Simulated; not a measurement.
# Fe(100) / 3 layers LiH / Fe(100) under bias, part 2 of 2

How much leaks through the barrier in Fe(100) / 3 layers LiH / Fe(100)?

unnamed code; plane-wave DFT, PBE+D3(BJ), PAW files, collinear spin; relaxation of a short slab with its lowest layers held; PAW set soft_1 (the session's first sound run).

So far. Step 2 (Relaxing the junction's middle): The largest force component on a free atom ends at 0.023 eV/Å, under the tolerance of 0.03, after 35 steps. Step 3 (The bias sweep): The biased cycles converged, and the potential of a lead differs from one period to the next by at most 45 meV, within some hundredths of an eV as wanted.

## 5. The sweep with antiparallel moments

The upper electrode's moments are turned round and all else is kept, so that majority electrons of one side must enter minority states of the other.

a

This step: plane-wave DFT, PBE, PAW files, collinear spin; density and current solved under bias between two reservoirs (Landauer), middle relaxed in a short slab, bulk layers laid on; PAW set soft_1.

input.yaml

```yaml
crystal:
  lattice:
    - [2.8665, 0.0, 0.0]
    - [0.0, 2.8665, 0.0]
    - [0.0, 0.0, 62.1308232365]
  atoms:
    - { symbol: Fe, position: [0.5, 0.5, 0.1126654957], spin: 3.0 }
    - { symbol: Fe, position: [0.0, 0.0, 0.135733756], spin: 3.0 }
    - { symbol: Fe, position: [0.5, 0.5, 0.1588020162], spin: 3.0 }
    - { symbol: Fe, position: [0.0, 0.0, 0.1818702765], spin: 3.0 }
    - { symbol: Fe, position: [0.5, 0.5, 0.2049385367], spin: 3.0 }
    - { symbol: Fe, position: [0.0, 0.0, 0.228006797], spin: 3.0 }
    - { symbol: Fe, position: [0.5, 0.5, 0.2510750572], spin: 3.0 }
    - { symbol: Fe, position: [0.0, 0.0, 0.2741433175], spin: 3.0 }
[... 25 atom lines left out ...]
    - { symbol: Fe, position: [0.5, 0.5, 0.8181297235], spin: -3.0 }
    - { symbol: Fe, position: [0.0, 0.0, 0.8411979838], spin: -3.0 }
    - { symbol: Fe, position: [0.5, 0.5, 0.864266244], spin: -3.0 }
    - { symbol: Fe, position: [0.0, 0.0, 0.8873345043], spin: -3.0 }
magnetization:
  spin_polarized: true
kpoints:
  mp_grid: { grid: [7, 7, 1] }
hamiltonian:
  xc: pbe
  pseudopotentials: { kind: paw, paw: { folder: soft_1 } }
scf:
  occupations: { method: fermi_dirac, width: 0.1 }
  max_iter: 80
output:
  current_voltage:
    leads: [[5, 7], [30, 32]]
    bias: [0.25, 0.5, 1.0]
    kmesh: [18, 18]
    de: 0.036
    electrode_ends: [15, 22]
  write_potential: true
  write_density: true
  volumetric_format: npy
```

The run is started by

```bash
$ dft run input.yaml --threads 4 --pin off --max-ram 15360MiB --backend cpu --events-out ev --progress --plain --runs-dir out
```

Wall time 78 min (4 threads of Arm Neoverse V2, shared host); peak memory 6.1 GiB.

Numbers from this step:

| Quantity | Value |
| --- | --- |
| free energy | -139555.5345 eV |
| energy at zero smearing | -139555.0013 eV |
| magnetization | 2.281 μB |
| absolute magnetization | 71.63 μB |
| conductance at 0 V | 3.79e12 S/m² |
| conductance at 0 V per cell | 0.004021 G₀ |
| current at 0.25 V | 9.36e-8 A |
| voltage drop at 0.25 V | 0.2493 V |
| current at 0.5 V | 2.07e-7 A |
| voltage drop at 0.5 V | 0.4984 V |
| current at 1 V | 8.29e-7 A |
| voltage drop at 1 V | 0.9934 V |
| I/V at the lowest positive bias, per cell | 0.004832 G₀ |

Cell area 8.217 Å². The current through one cell by bias:

| bias (V) | I (μA) | current ampere up (μA) | current_ampere down (μA) |
| --- | --- | --- | --- |
| 0.000 | 0 | 0 | 0 |
| 0.250 | 0.0936 | 0.0471 | 0.0465 |
| 0.500 | 0.207 | 0.0982 | 0.108 |
| 1.000 | 0.829 | 0.275 | 0.554 |

Curves for up to five of the biases; the window between the two Fermi levels is ±V/2. The transmission per spin, zone mean, spin up by energy, zero at the mean Fermi level; read off at these points:

| energy (eV) | 0 V | 0.25 V | 0.5 V | 1 V |
| --- | --- | --- | --- | --- |
| -0.792 | - | - | - | 0.00144 |
| -0.684 | - | - | - | 0.00122 |
| -0.576 | - | - | - | 8.3e-4 |
| -0.468 | - | - | 0.00463 | 0.00130 |
| -0.324 | - | 0.00451 | 0.00301 | 0.00387 |
| -0.216 | 0.00264 | 0.00319 | 0.00414 | 0.00461 |
| -0.108 | 0.00250 | 0.00362 | 0.00733 | 0.00205 |
| 0.000 | 0.00384 | 0.00400 | 0.00469 | 0.00350 |
| 0.108 | 0.00674 | 0.00519 | 0.00282 | 0.00564 |
| 0.144 | 0.00804 | 0.00589 | 0.00328 | 0.00373 |
| 0.216 | 0.00576 | 0.00621 | 0.00471 | 0.00527 |
| 0.324 | - | 0.00459 | 0.00514 | 0.00907 |
| 0.468 | - | - | 0.00871 | 0.0262 |
| 0.576 | - | - | - | 0.0548 |
| 0.684 | - | - | - | 0.102 |
| 0.792 | - | - | - | 0.122 |

Curves for up to five of the biases; the window between the two Fermi levels is ±V/2. Table of transmission per spin, zone mean, spin down by energy, zero at the mean Fermi level; read off at these points:

| energy (eV) | 0 V | 0.25 V | 0.5 V | 1 V |
| --- | --- | --- | --- | --- |
| -0.792 | - | - | - | 0.00177 |
| -0.684 | - | - | - | 0.00667 |
| -0.576 | - | - | - | 0.00518 |
| -0.468 | - | - | 0.0101 | 0.0113 |
| -0.324 | - | 0.00266 | 0.00516 | 0.0101 |
| -0.216 | 0.00253 | 0.00340 | 0.00456 | 0.0111 |
| -0.108 | 0.00252 | 0.00538 | 0.00483 | 0.0140 |
| 0.000 | 0.00357 | 0.00451 | 0.00397 | 0.0199 |
| 0.108 | 0.00587 | 0.00345 | 0.00335 | 0.0129 |
| 0.144 | 0.00749 | 0.00415 | 0.00427 | 0.0146 |
| 0.216 | 0.00532 | 0.00221 | 0.00786 | 0.0162 |
| 0.324 | - | 0.0208 | 0.0138 | 0.0134 |
| 0.468 | - | - | 0.0201 | 0.00617 |
| 0.576 | - | - | - | 0.0204 |
| 0.684 | - | - | - | 0.0154 |
| 0.792 | - | - | - | 0.0194 |

The open channels of the leads at 0 V, zone mean by energy, zero at the Fermi level:

| energy (eV) | channels left up | channels_left down | channels right up | channels_right down |
| --- | --- | --- | --- | --- |
| -0.288 | 2.19 | 1.19 | 1.18 | 2.17 |
| -0.252 | 2.20 | 1.13 | 1.12 | 2.10 |
| -0.216 | 2.17 | 1.10 | 1.10 | 2.17 |
| -0.180 | 2.20 | 1.03 | 1.03 | 2.15 |
| -0.144 | 2.18 | 1.03 | 1.03 | 2.18 |
| -0.108 | 2.10 | 0.994 | 0.994 | 2.10 |
| -0.072 | 2.07 | 0.969 | 0.969 | 2.07 |
| -0.036 | 2.04 | 0.858 | 0.858 | 2.06 |
| 0.000 | 1.93 | 0.883 | 0.883 | 1.88 |
| 0.036 | 1.91 | 0.870 | 0.870 | 1.86 |
| 0.072 | 1.76 | 0.815 | 0.815 | 1.76 |
| 0.108 | 1.54 | 0.796 | 0.796 | 1.54 |
| 0.144 | 1.45 | 0.846 | 0.846 | 1.44 |
| 0.180 | 1.23 | 0.883 | 0.883 | 1.24 |
| 0.216 | 1.21 | 0.907 | 0.907 | 1.21 |
| 0.252 | 1.16 | 0.858 | 0.858 | 1.13 |
| 0.288 | 1.10 | 0.895 | 0.895 | 1.10 |

Hartree potential energy less that at 0 V, planar mean against z:

| z (Å) | 0.25 V (eV) | 0.5 V (eV) | 1 V (eV) |
| --- | --- | --- | --- |
| 0 | -0.00405 | -0.0073 | -0.0144 |
| 2 | 0.0439 | 0.0884 | 0.176 |
| 4 | 0.0912 | 0.183 | 0.364 |
| 6 | 0.123 | 0.246 | 0.489 |
| 8 | 0.122 | 0.244 | 0.485 |
| 10 | 0.122 | 0.244 | 0.485 |
| 12 | 0.122 | 0.244 | 0.485 |
| 14 | 0.122 | 0.244 | 0.484 |
| 16 | 0.122 | 0.243 | 0.482 |
| 18 | 0.121 | 0.242 | 0.481 |
| 20 | 0.122 | 0.243 | 0.481 |
| 22 | 0.122 | 0.243 | 0.482 |
| 24 | 0.122 | 0.243 | 0.480 |
| 26 | 0.122 | 0.243 | 0.480 |
| 28 | 0.122 | 0.243 | 0.484 |
| 30 | 0.0939 | 0.189 | 0.382 |
| 32 | -0.00726 | -0.0117 | 0.00388 |
| 34 | -0.106 | -0.212 | -0.412 |
| 36 | -0.128 | -0.255 | -0.502 |
| 38 | -0.128 | -0.256 | -0.511 |
| 40 | -0.127 | -0.255 | -0.511 |
| 42 | -0.128 | -0.256 | -0.513 |
| 44 | -0.128 | -0.256 | -0.512 |
| 46 | -0.128 | -0.256 | -0.512 |
| 48 | -0.128 | -0.256 | -0.513 |
| 50 | -0.128 | -0.256 | -0.514 |
| 52 | -0.128 | -0.256 | -0.514 |
| 54 | -0.128 | -0.256 | -0.515 |
| 56 | -0.129 | -0.259 | -0.519 |
| 58 | -0.102 | -0.202 | -0.405 |
| 60 | -0.0549 | -0.109 | -0.217 |

The conductance at 0 V is 3.8e12 S/m², 0.25 times the 1.5e13 S/m² of the last finished run.

## 6. Differences of the sweep

This step: plane-wave DFT, PBE, PAW files, collinear spin; density and current solved under bias between two reservoirs (Landauer), differences of the sweep; PAW set soft_1.

Table of dI/dV by differences by bias:

| bias (V) | dI/dV by differences (G0 a cell) |
| --- | --- |
| 0.125 | 0.00483 |
| 0.375 | 0.00583 |
| 0.750 | 0.0161 |

## 7. Magnetoresistance at zero bias

This step: plane-wave DFT, PBE, PAW files, collinear spin; density and current solved under bias between two reservoirs (Landauer), middle relaxed in a short slab, bulk layers laid on; (parallel - antiparallel) / antiparallel; PAW set soft_1.

Numbers from this step:

| Quantity | Value |
| --- | --- |
| parallel | 1.54e13 |
| antiparallel | 3.79e12 |
| tunnel magnetoresistance | 307.4 % |

The parallel state passes 4.07 times what the antiparallel one does.

## 8. Magnetoresistance at 0.5 V

Numbers from this step:

```yaml
parallel: 5.29e-7
antiparallel: 2.07e-7
tunnel_magnetoresistance: 156.4 %
```

The parallel state passes 2.56 times what the antiparallel one does.

## 9. Magnetoresistance at 1 V

This step gave:

```
parallel                 : 1.14e-6
antiparallel             : 8.29e-7
tunnel magnetoresistance : 37.40 %
```

The parallel state passes 1.37 times what the antiparallel one does.

## 10. Results

| Property | Result |
| --- | --- |
| conductance at 0 V, parallel moments | 1.5e13 S/m² |
| current density at 0.25 V, parallel moments | 3.28e12 A/m² |
| current density at 0.5 V, parallel moments | 6.44e12 A/m² |
| current density at 1 V, parallel moments | 1.39e13 A/m² |
| voltage drop at 1 V, parallel moments | 0.994 V |
| tunnel magnetoresistance (at zero bias) | 307 % |
| tunnel magnetoresistance (of the current at 0.5 V) | 156 % |
| tunnel magnetoresistance (of the current at 1 V) | 37.4 % |

What this shows: With parallel moments the junction passes 1.4e13 A/m² at 1 V and has a conductance of 1.5e13 S/m² at 0 V; the magnetoresistance at zero bias is 307 %. With 0.016 G0 per surface cell the junction is in the tunnelling regime. 99.4 % of the bias falls between the cuts in the two leads at 1 V, the rest at the reservoirs. I/V changes by a factor of 1.1 from 0.25 to 1 V: the curve is close to ohmic. On every other k-point the current of the parallel run differs by up to 34 % (at 0.25 V), so the mesh isn't converged. On every other k-point the current of the antiparallel run differs by up to 14 % (at 1 V), so the mesh isn't converged. The magnetoresistance goes from 307 % at zero bias to 37 % at the largest bias. Spin flips, magnons and disorder, which lower it in experiments, are absent. A semilocal functional makes the barrier's gap too small, which is expected to leave the current too high. One magnetic start was tried for each arrangement, and the two spins conduct in parallel without mixing. The LiH is strained by -0.71 % in plane.

[Logs are printed without paths, hosts, clocks, repeated set-up lines and the standing remarks that a program may print on its own settings, such as how far it seeks lower states.]

[Hosts, paths, dates, database ids (printed as entryN), source tags and the programs' standing remarks are cut or masked in the printed files.]
